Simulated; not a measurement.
Entries from a set of simulations; values are calculated unless marked as measured.

**SiPb2 (model cell, started as antifluorite): relaxing the cell for a phonon run**

Symmetry: Fm-3m, No. 225, cubic system. Conventional cell: a = 6.988 Å, b = 6.988 Å, c = 6.988 Å, α = 90.00°, β = 90.00°, γ = 90.00°. Si has 8 Pb at 3.03 Å nearest. Nearest to Pb lie 4 Si at 3.03 Å. Farther neighbours are not listed.

```
Si Pb
1.0
     0.00000    3.49384    3.49384
     3.49384    0.00000    3.49384
     3.49384    3.49384    0.00000
Si Pb
1 2
Direct
  0.00000 0.00000 0.00000
  0.25000 0.25000 0.25000
  0.75000 0.75000 0.75000
```

- method: DFT PBEsol, scalar-relativistic, plane waves, PAW
- program: unnamed code
- settings of one run: cutoff 420 eV, 12×12×12 k-mesh, Methfessel-Paxton occupations, smearing width 0.15 eV
- cost: 3 runs, 15 s in all on 4 threads of Arm Neoverse V1, shared host (the runs of this entry)
- notes: The structure was built from a prototype and need not be the compound’s stable phase. Spin-orbit coupling is left out, which can matter for the heavy elements here. The starting cell was built on a prototype and not taken from a measurement, so the phase need not exist.
- space group after relaxation (within 0.01 Å): Fm-3m
- lattice constant a: 6.988 Å
- lattice constant b: 6.988 Å
- lattice constant c: 6.988 Å
- volume per atom: 28.4 Å³

The forces vanish by symmetry and the pressure is 0.010 GPa, within the tolerances set. The cell now holds 28.43 Å³/atom. The relaxation keeps the symmetry of its start, so it says nothing on stability against lower symmetry.

[Logs are printed without paths, hosts, clocks, repeated set-up lines and the standing remarks that a program may print on its own settings, such as how far it seeks lower states.]

[Hosts, paths, dates, database ids (printed as entryN), source tags and the programs' standing remarks are cut or masked in the printed files.]
